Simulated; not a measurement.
# Simulated STM of W(100)-(2x1) missing row, part 3 of 3

Aim: Tersoff-Hamann images and vacuum spectra of W(100)-(2x1) missing row.

Plane-wave DFT, PBE, built-in PAW (the session's first sound run).

So far, work function, upper face (eV): step 2 (relaxing the slab) 3.79.

### 3. Band densities for the images (continued)

Level of this step: plane-wave DFT, PBE, built-in PAW; Tersoff-Hamann images.

Band density in the ca plane at fractional y = 0.000, with atoms of W within 0.2 Å of it.

Ten steps, logarithmic in the rise over the least value, from '0' (0.00 Å⁻³) to '9' (0.31 Å⁻³), each cell a mean:
```
00000012356899998655788875557889864321000000
00000012356899997555787875457888754321000000
00000012346788776545666665456777643210000000
00000012345677654445555555556665432110000000
00000012345677654444554555666554322100000000
00000012346788776544555566665543221000000000
00000012356899997655676777665432211000000000
00000012357899998655788877655432110000000000
00000012357899998655787876654332110000000000
00000012356899998655787877665432110000000000
00000012346788886544565677665433211000000000
00000012345677665444554566665543321100000000
00000012345676654444555555566655432110000000
00000012345777765445555555456766543210000000
00000012346799887555676765457788754211000000
00000012356899997655788875457889864321000000
00000012356899997655677875557888865321000000
```
Columns run along c (16.0 Å, from fractional 0.16 to 0.84 of the cell), rows up along a (6.3 Å). Atoms in or near the plane, at fractional coordinates: W at (0.36, 0.00), W at (0.36, 0.50), W at (0.50, 0.00), W at (0.50, 0.50), W at (0.63, 0.00).

By hand: a state at energy E under a flat barrier decays with κ = 0.512 √(barrier in eV) Å⁻¹. For the window at +0.2 V the mean barrier is 3.76 − (+0.10) = 3.66 eV, so κ = 0.98 Å⁻¹ for states at the zone centre; the fit gives 0.98 Å⁻¹. The two agree.

Over the biases and setpoints the corrugation runs from 0.61 to 1.3 Å.

### 4. Another functional: hamiltonian.xc = "r2scan"

This step: plane-wave DFT, r2SCAN, built-in PAW; Tersoff-Hamann images, but for the change named below.

The geometry is kept and the functional is r2SCAN; other changes against the main runs: but for the change named below files and cutoff 420 → 500.

The input, input.yaml:

```yaml
crystal:
  lattice:
    - [6.32, 0.0, 0.0]
    - [0.0, 3.16, 0.0]
    - [0.0, 0.0, 23.32]
  atoms:
    - { symbol: W, position: [0.0, 0.0, 0.3644939966] }
    - { symbol: W, position: [0.5, 0.0, 0.3644939966] }
    - { symbol: W, position: [0.25, 0.5, 0.4322469983] }
    - { symbol: W, position: [0.75, 0.5, 0.4322469983] }
    - { symbol: W, position: [0.0, 0.0, 0.5012345522] }
    - { symbol: W, position: [0.5, 0.0, 0.5022702465] }
    - { symbol: W, position: [0.2470016149, 0.5, 0.5689961356] }
    - { symbol: W, position: [0.7529983851, 0.5, 0.5689961356] }
    - { symbol: W, position: [0.0, 0.0, 0.6277141038] }
kpoints:
  mp_grid: { grid: [10, 20, 1] }
hamiltonian:
  xc: r2scan
scf:
  occupations: { method: fermi_dirac, width: 0.05 }
  convergence: { dr2_threshold: 1.0e-09 }
  n_extra_bands: 20
efield:
  axis: 3
  dipole_correction: true
  ramp_position: 0.97
  ramp_width: 0.06
output:
  band_densities: [{ e_range: [-0.7, 0] }, { e_range: [0, 0.7] }]
  write_potential: true
  write_density: true
  volumetric_format: npy
```

Launch:

```console
> dft run input.yaml --threads 4 --pin off --max-ram 6144MiB --backend cpu --events-out ev --progress --plain --runs-dir out
```

Numbers of over 12 decimals in the logs are rounded to 6 here.

Log:

```text
[...]
Crystal: 9 atoms, lattice volume = 465.728 Å³
Basis set: ecut = 500 eV, 11849 PW (Γ), exchange–correlation on 192×96×720 points (64 copies of the dense FFT grid, shifted against one another)
Bands: 83, of which v1, the nominal top of the filled ones, is band 63 counted from 1 (62 counted from 0)
Symmetry: 4 space group operations
[...]
k-points: 66 of 200
[...]
SCF iter   1: F=—  HF=-93564.534597 eV  |F-HF|=—  |Δ(HF+E_count)|=         —  Δρ=9.04e-3  dr2=3.89e0  dr2_τ=4.48e-1  ethr=1.77e-3  p=-0.005 e·Å  D=-1.84e-3 V/Å  ΔV_dip=0.04 eV  dr2_dipole=6.06e-1  V_vac-E_F(+/−)=4.58/4.53 eV  ⟨swp⟩=8.9  Hψ=25797  notcnv=0  defer=230
[...]
SCF iter  13: F=-93564.452705 eV  HF=-93564.452705 eV  |F-HF|=2.04e-10  |Δ(HF+E_count)|=  6.40e-10  Δρ=1.09e-7  dr2=1.48e-10  dr2_τ=9.02e-12  ethr=1.00e-12  p=0.044 e·Å  D=1.69e-2 V/Å  ΔV_dip=-0.39 eV  dr2_dipole=1.94e-11  V_vac-E_F(+/−)=3.74/4.14 eV  ⟨swp⟩=15.0  Hψ=18452  notcnv=0
SCF 1 converged in 13 iterations: F = -93564.452705 eV  dr2 = 1.48e-10
[...]
SCF converged after 13 iterations
Free energy (F): -93564.452705 eV
[...]
Internal energy: -93564.376290 eV  (E = F + TS)
E sigma→0 (E₀):  -93564.414498 eV
Entropy (-TS):   -0.076415 eV (-8.491 meV/atom)
Fermi energy:    4.173332 eV
Dipole field:    D = 0.016901 V/Å  (p = 0.043498 e·Å, saw-weighted, corrected)
Work function:   Φ+ = 3.7440 eV   Φ− = 4.1381 eV
[...]
--- Band table (eV; the first three rows and the last of 66) ---
  k-point 0: bands = [... 59 lower, 3.6531, 3.7320, 3.7631, 3.9311, 4.2782, 4.2896, 4.4322, 4.9313, ... 16 higher]
  k-point 1: bands = [... 59 lower, 3.6328, 3.7730, 3.8812, 3.9940, 4.1210, 4.3820, 4.5310, 4.8016, ... 16 higher]
  k-point 2: bands = [... 59 lower, 3.7846, 3.8025, 3.8411, 4.0726, 4.1756, 4.2778, 4.7496, 4.8036, ... 16 higher]
  k-point 65: bands = [... 59 lower, 3.0539, 3.9546, 3.9885, 4.1841, 4.3920, 4.9773, 5.0115, 5.6322, ... 16 higher]
--- Band densities, each state counted as filled ---
  window                                       electrons  max residual (eV)  cut levels
  e_range: [-0.7, 0]                            6.460000             5.2e-6           0
  e_range: [0, 0.7]                             5.370000             2.7e-4           0
```

Elapsed: 5.8 min, on 4 threads of Arm Neoverse N1, shared host; peak memory 4.1 GiB.

Numbers from this step:

```
energy at zero smearing                    : -93564.4145 eV
work function, upper face                  : 3.744 eV
work function, lower face                  : 4.138 eV
dipole along the normal                    : 0.04350 e·Å
decay constant at -0.7 V                   : 1.099 Å⁻¹
corrugation at -0.7 V, setpoint from 2.5 Å : 1.349 Å
decay constant at +0.7 V                   : 0.9872 Å⁻¹
step between the vacuum levels             : -0.3941 eV
```

The work function comes to 3.74 eV, -0.01 eV from the first level.

### 5. Another functional: hamiltonian.xc = "rpbe"

This step: plane-wave DFT, RPBE, built-in PAW; Tersoff-Hamann images, but for the change named below.

The geometry is kept and the functional is RPBE; other changes against the main runs: but for the change named below files.

Edit input.yaml of step 4 so:

```diff
@@ -18,3 +18,3 @@
 hamiltonian:
-  xc: r2scan
+  xc: rpbe
 scf:
```

Log:

```text
[...]
Crystal: 9 atoms, lattice volume = 465.728 Å³
Basis set: ecut = 420 eV, 9147 PW (Γ)
Bands: 83, of which v1, the nominal top of the filled ones, is band 63 counted from 1 (62 counted from 0)
Symmetry: 4 space group operations
[...]
k-points: 66 of 200
[...]
SCF iter   1: F=—  HF=-93568.425078 eV  |F-HF|=—  |Δ(HF+E_count)|=         —  Δρ=7.82e-3  dr2=3.59e0  ethr=1.77e-3  p=-0.005 e·Å  D=-1.84e-3 V/Å  ΔV_dip=0.04 eV  dr2_dipole=8.05e-1  V_vac-E_F(+/−)=4.34/4.30 eV  ⟨swp⟩=8.9  Hψ=25594  notcnv=0  defer=184
[...]
SCF iter  12: F=-93568.263957 eV  HF=-93568.263957 eV  |F-HF|=1.60e-10  |Δ(HF+E_count)|=   3.19e-9  Δρ=1.67e-7  dr2=2.34e-10  ethr=1.00e-12  p=0.044 e·Å  D=1.71e-2 V/Å  ΔV_dip=-0.40 eV  dr2_dipole=3.20e-12  V_vac-E_F(+/−)=3.61/4.01 eV  ⟨swp⟩=14.0  Hψ=18356  notcnv=0
SCF 1 converged in 12 iterations: F = -93568.263957 eV  dr2 = 2.34e-10
[...]
SCF converged after 12 iterations
Free energy (F): -93568.263957 eV
[...]
Internal energy: -93568.180352 eV  (E = F + TS)
E sigma→0 (E₀):  -93568.222154 eV
Entropy (-TS):   -0.083605 eV (-9.289 meV/atom)
Fermi energy:    4.341643 eV
Dipole field:    D = 0.017095 V/Å  (p = 0.043999 e·Å, saw-weighted, corrected)
Work function:   Φ+ = 3.6113 eV   Φ− = 4.0099 eV
[...]
--- Band table (eV; the first three rows and the last of 66) ---
  k-point 0: bands = [... 59 lower, 3.8499, 3.9436, 3.9751, 4.0669, 4.4584, 4.4708, 4.5662, 4.9821, ... 16 higher]
  k-point 1: bands = [... 59 lower, 3.7861, 3.9445, 4.0838, 4.1546, 4.3308, 4.4963, 4.7029, 4.8855, ... 16 higher]
  k-point 2: bands = [... 59 lower, 3.9806, 3.9920, 4.0342, 4.2629, 4.3389, 4.4207, 4.8249, 4.9624, ... 16 higher]
  k-point 65: bands = [... 59 lower, 3.3303, 4.1072, 4.1378, 4.4216, 4.5236, 5.1171, 5.1500, 5.6539, ... 16 higher]
--- Band densities, each state counted as filled ---
  window                                       electrons  max residual (eV)  cut levels
  e_range: [-0.7, 0]                            6.900000             5.0e-6           0
  e_range: [0, 0.7]                             5.690000             2.6e-4           0
```

Run time: 3.1 min. Hardware: 4 threads; peak memory 2.8 GiB.

This step gave:

```yaml
energy_at_zero_smearing: -93568.2222 eV
work_function_upper_face: 3.611 eV
work_function_lower_face: 4.010 eV
dipole_along_the_normal: 0.04400 e·Å
decay_constant_at_minus_0p7_v: 1.035 Å⁻¹
decay_constant_at_plus_0p7_v: 0.9279 Å⁻¹
step_between_the_vacuum_levels: -0.3987 eV
```

The work function comes to 3.61 eV, -0.14 eV from the first level.

### 6. Varying the input

This step: plane-wave DFT, PBE, built-in PAW; Tersoff-Hamann images.

A run with a changed input: it repeats the earlier run that gave the images with kpoints.mp_grid.grid from [10, 20, 1] to [3, 5, 1]; its output block differs too.

Edit input.yaml of step 5 so:

```diff
@@ -16,5 +16,5 @@
 kpoints:
-  mp_grid: { grid: [10, 20, 1] }
+  mp_grid: { grid: [3, 5, 1] }
 hamiltonian:
-  xc: rpbe
+  xc: pbe
 scf:
```

Log:

```text
[...]
Crystal: 9 atoms, lattice volume = 465.728 Å³
Basis set: ecut = 420 eV, 9147 PW (Γ)
Bands: 83, of which v1, the nominal top of the filled ones, is band 63 counted from 1 (62 counted from 0)
Symmetry: 4 space group operations
[...]
k-points: 6 of 15
[...]
SCF iter   1: F=—  HF=-93453.205719 eV  |F-HF|=—  |Δ(HF+E_count)|=         —  Δρ=8.05e-3  dr2=3.05e0  ethr=1.77e-3  p=-0.005 e·Å  D=-1.84e-3 V/Å  ΔV_dip=0.04 eV  dr2_dipole=5.59e-1  V_vac-E_F(+/−)=4.42/4.38 eV  ⟨swp⟩=9.3  Hψ=2364  notcnv=0  defer=11
[...]
SCF iter  13: F=-93453.060419 eV  HF=-93453.060419 eV  |F-HF|=1.16e-10  |Δ(HF+E_count)|=   1.57e-9  Δρ=1.48e-7  dr2=2.42e-10  ethr=1.00e-12  p=0.035 e·Å  D=1.37e-2 V/Å  ΔV_dip=-0.32 eV  dr2_dipole=1.35e-13  V_vac-E_F(+/−)=3.76/4.08 eV  ⟨swp⟩=2.3  Hψ=864  notcnv=0
SCF 1 converged in 13 iterations: F = -93453.060419 eV  dr2 = 2.42e-10
[...]
SCF converged after 13 iterations
Free energy (F): -93453.060419 eV
[...]
Internal energy: -93452.960173 eV  (E = F + TS)
E sigma→0 (E₀):  -93453.010296 eV
Entropy (-TS):   -0.100247 eV (-11.139 meV/atom)
Fermi energy:    4.241299 eV
Dipole field:    D = 0.013674 V/Å  (p = 0.035195 e·Å, saw-weighted, corrected)
Work function:   Φ+ = 3.7562 eV   Φ− = 4.0751 eV
[...]
--- Band table (eV; the first three rows and the last of 6) ---
  k-point 0: bands = [... 59 lower, 3.7355, 3.8367, 3.8726, 3.9011, 4.3437, 4.3624, 4.4603, 4.8627, ... 16 higher]
  k-point 1: bands = [... 59 lower, 3.7232, 3.7806, 4.0642, 4.1217, 4.6556, 4.6702, 4.7607, 4.9140, ... 16 higher]
  k-point 2: bands = [... 59 lower, 3.7805, 3.9243, 4.2373, 4.2541, 4.6666, 5.0750, 5.4312, 5.8116, ... 16 higher]
  k-point 5: bands = [... 59 lower, 3.2012, 3.8893, 4.1121, 4.2510, 4.3879, 4.5984, 5.0151, 5.4332, ... 16 higher]
--- Band densities, each state counted as filled ---
  window                                       electrons  max residual (eV)  cut levels
  e_range: [-0.7, 0]                            6.266667             2.9e-6           0
  e_range: [0, 0.7]                             5.866667             2.0e-4           0
```

The job ended after 17 s (4 threads; peak memory 1.1 GiB).

```tsv
quantity	this run	earlier run	difference
work function, upper face (eV)	3.756	3.756	3.1e-4
work function, lower face (eV)	4.075	4.160	-0.085
dipole along the normal (e·Å)	0.03519	0.04461	-0.0094
decay constant at -0.7 V (Å⁻¹)	1.092	1.067	0.025
decay constant at +0.7 V (Å⁻¹)	0.9569	0.9646	-0.0077
```

What moves beyond 0.01 in its unit (for the dipole 0.5 % and 5e-5 e·Å): dipole along the normal (-0.00941 e·Å), work function, lower face (-0.085 eV) and decay constant at -0.7 V (+0.0245 Å⁻¹).

The change shows in the results, which are not taken further.

### 7. Varying the input

Another changed input: it repeats the earlier run that gave the images with efield.dipole_correction from true to false and efield.amplitude to 0.05; its output block differs too.

Edit input.yaml of step 6 so:

```diff
@@ -16,3 +16,3 @@
 kpoints:
-  mp_grid: { grid: [3, 5, 1] }
+  mp_grid: { grid: [10, 20, 1] }
 hamiltonian:
@@ -25,5 +25,6 @@
   axis: 3
-  dipole_correction: true
+  dipole_correction: false
   ramp_position: 0.97
   ramp_width: 0.06
+  amplitude: 0.05
 output:
```

Log:

```text
[...]
Crystal: 9 atoms, lattice volume = 465.728 Å³
Basis set: ecut = 420 eV, 9147 PW (Γ)
Bands: 83, of which v1, the nominal top of the filled ones, is band 63 counted from 1 (62 counted from 0)
Symmetry: 4 space group operations
[...]
k-points: 66 of 200
[...]
SCF iter   1: F=—  HF=-93453.509870 eV  |F-HF|=—  |Δ(HF+E_count)|=         —  Δρ=1.12e-2  dr2=1.29e1  ethr=1.77e-3  p=-0.005 e·Å  V_vac-E_F(+/−)=4.98/3.91 eV  ⟨swp⟩=8.8  Hψ=25370  notcnv=0  defer=187
[...]
SCF iter  11: F=-93453.193401 eV  HF=-93453.193401 eV  |F-HF|=1.34e-9  |Δ(HF+E_count)|=   7.58e-9  Δρ=3.00e-7  dr2=6.62e-10  ethr=1.00e-12  p=0.171 e·Å  V_vac-E_F(+/−)=4.43/3.50 eV  ⟨swp⟩=12.7  Hψ=23103  notcnv=0
SCF 1 converged in 11 iterations: F = -93453.193401 eV  dr2 = 6.62e-10
[...]
SCF converged after 11 iterations
Free energy (F): -93453.193401 eV
[...]
Internal energy: -93453.109569 eV  (E = F + TS)
E sigma→0 (E₀):  -93453.151485 eV
Entropy (-TS):   -0.083832 eV (-9.315 meV/atom)
Fermi energy:    4.190763 eV
Dipole field:    D = 0.066442 V/Å  (p = 0.171006 e·Å, saw-weighted)
Work function:   not extracted (applied field tilts the vacuum); planar V_es + V_field profile in the machine report
[...]
--- Band table (eV; the first three rows and the last of 66) ---
  k-point 0: bands = [... 59 lower, 3.6946, 3.7942, 3.8254, 3.8706, 4.3108, 4.3174, 4.4172, 4.8210, ... 16 higher]
  k-point 1: bands = [... 59 lower, 3.6272, 3.7761, 3.9329, 3.9804, 4.1886, 4.3391, 4.5517, 4.7271, ... 16 higher]
  k-point 2: bands = [... 59 lower, 3.8280, 3.8317, 3.8942, 4.1123, 4.1706, 4.2655, 4.6682, 4.8103, ... 16 higher]
  k-point 65: bands = [... 59 lower, 3.1905, 3.9545, 3.9852, 4.2941, 4.3693, 4.9663, 5.0012, 5.4850, ... 16 higher]
--- Band densities, each state counted as filled ---
  window                                       electrons  max residual (eV)  cut levels
  e_range: [-0.7, 0]                            6.900000             3.8e-6           0
  e_range: [0, 0.7]                             5.690000             3.4e-4           0
```

Wall time 3 min (4 threads); peak memory 2.8 GiB.

```tsv
quantity	this run	earlier run	difference
dipole along the normal (e·Å)	0.1710	0.04461	0.13
decay constant at -0.7 V (Å⁻¹)	1.115	1.067	0.048
decay constant at +0.7 V (Å⁻¹)	1.014	0.9646	0.050
```

The applied field differs between the two, so the dipoles differ in any case.

With the dipole correction off, the periodic images add a field of their own to the typed one.

Besides the dipole, what moves beyond 0.01 in its unit (for the dipole 0.5 % and 5e-5 e·Å): decay constant at +0.7 V (+0.0496 Å⁻¹) and decay constant at -0.7 V (+0.0479 Å⁻¹).

These numbers are not those of the isolated slab.

### 8. Results

```json
{
 "work function": "3.76 eV",
 "filled states, sample bias -0.2 V, setpoint the mean density at 4 Å": "corrugation 0.75 Å, highest 1.6 Å off the nearest upper atom (W)",
 "filled states, sample bias -0.7 V, setpoint the mean density at 4 Å": "corrugation 0.72 Å, highest 1.6 Å off the nearest upper atom (W)",
 "filled states, sample bias -1.5 V, setpoint the mean density at 4 Å": "corrugation 0.84 Å, highest 1.6 Å off the nearest upper atom (W)",
 "empty states, sample bias +0.2 V, setpoint the mean density at 2.5 Å": "corrugation 1.2 Å, highest 1.6 Å off the nearest upper atom (W)",
 "empty states, sample bias +0.2 V, setpoint the mean density at 4 Å": "corrugation 0.61 Å, highest 1.6 Å off the nearest upper atom (W)",
 "empty states, sample bias +0.7 V, setpoint the mean density at 4 Å": "corrugation 1.1 Å, highest over W",
 "empty states, sample bias +1.5 V, setpoint the mean density at 4 Å": "corrugation 1.3 Å, highest over W"
}
```

**Reading.** The bright spots lie over a site between the upper atoms in the filled states and over a site between the upper atoms or, by bias and height, over W in the empty states, with corrugations from 0.61 to 1.3 Å. Between 3 and 5 Å the density falls as exp(−2κz) with κ from 0.93 to 1.10 Å⁻¹, so the current drops by a factor of 6.4 to 9.1 per ångström. The Tersoff-Hamann model takes an s-wave tip and leaves out forces between tip and sample. Images nearer than 3 Å are at the edge of what it can describe. The in-plane cell was held at the value typed in, not relaxed. Spin-orbit coupling is left out, which matters for the bands of elements this heavy.

[Logs are printed without paths, hosts, clocks, repeated set-up lines and the standing remarks that a program may print on its own settings, such as how far it seeks lower states.]

[Hosts, paths, dates, database ids (printed as entryN), source tags and the programs' standing remarks are cut or masked in the printed files.]
